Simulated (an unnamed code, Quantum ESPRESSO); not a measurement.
Computed results, one entry a study.

```cif
data_case
_symmetry_space_group_name_H-M 'Fm-3m'
_symmetry_Int_Tables_number 225
_cell_length_a 5.9600
_cell_length_b 5.9600
_cell_length_c 5.9600
_cell_angle_alpha 90.000
_cell_angle_beta 90.000
_cell_angle_gamma 90.000
_cell_volume 211.71
loop_
_atom_site_label
_atom_site_type_symbol
_atom_site_symmetry_multiplicity
_atom_site_Wyckoff_symbol
_atom_site_fract_x
_atom_site_fract_y
_atom_site_fract_z
_atom_site_occupancy
Ca1 Ca 4 a 0.00000 0.00000 0.00000 1
Se1 Se 4 b 0.00000 0.50000 0.00000 1
_calc_subject 'Complex bands of CaSe, rock salt type, lattice constant set to 5.96 Å'
_calc_method 'plane-wave DFT, PBE, SG15 norm-conserving pseudopotentials (and 2 further levels or steps)'
_calc_program 'Quantum ESPRESSO 7.5 and the unnamed code'
_calc_settings_of_one_run 'cutoff 60 Ry, fixed occupations, nbnd 20, SCF threshold 1.00e-9 Ry, sg15-pbe-1.2 potentials, 6×6×6 k-mesh'
_calc_notes 'The structure was built from a prototype and need not be the compound’s stable phase. A semilocal gap is too small, often by a third to a half and by more in narrow-gap crystals, so real barriers decay faster. Spin-orbit coupling is left out; depending on the atoms that carry the levels of interest, it can split and shift them by tens to hundreds of meV.'
_calc_gap_on_the_scf_mesh '2.07 eV'
_calc_smallest_kappa_at_mid_gap_among_the_four_k_points_at_the_zone_centre '0.173 Å⁻¹'
_calc_peak_of_the_smallest_kappa_in_the_stop_band_at_the_zone_centre '0.184 Å⁻¹'
_calc_peak_of_the_smallest_kappa_in_the_stop_band_at_1_over_2_0 '0.548 Å⁻¹'
_calc_peak_of_the_smallest_kappa_in_the_stop_band_at_1_over_2_1_over_2 '0.265 Å⁻¹'
_calc_peak_of_the_smallest_kappa_in_the_stop_band_at_1_over_4_0 '0.362 Å⁻¹'
_calc_energy_of_the_peak_at_the_zone_centre_over_the_highest_filled_level '1.61 eV'
_calc_peak_at_the_zone_centre_by_dft '0.185 Å⁻¹'
```

Wall times in the study that this comes from, which may hold more runs than are used here (PBE, CaSe, 4 atoms):

| program | run | k-mesh | cutoff | hardware | wall time |
| --- | --- | --- | --- | --- | --- |
| unnamed code | SCF and transmission | 6×6×6 | 420 eV | 2 threads of Arm Neoverse N1, overloaded host | 1.8 min |

Each time is that of one step. Some steps read the files of earlier runs, which need not all be listed here.

[Logs are printed without paths, hosts, clocks, repeated set-up lines and the standing remarks that a program may print on its own settings, such as how far it seeks lower states.]

[Hosts, paths, dates, database ids (printed as entryN), source tags and the programs' standing remarks are cut or masked in the printed files.]

[Maps of the electrostatic potential energy from the unnamed code leave out the sawtooth potential of an applied field or a dipole correction, so their vacuum need not be flat; planar profiles and work functions include it.]
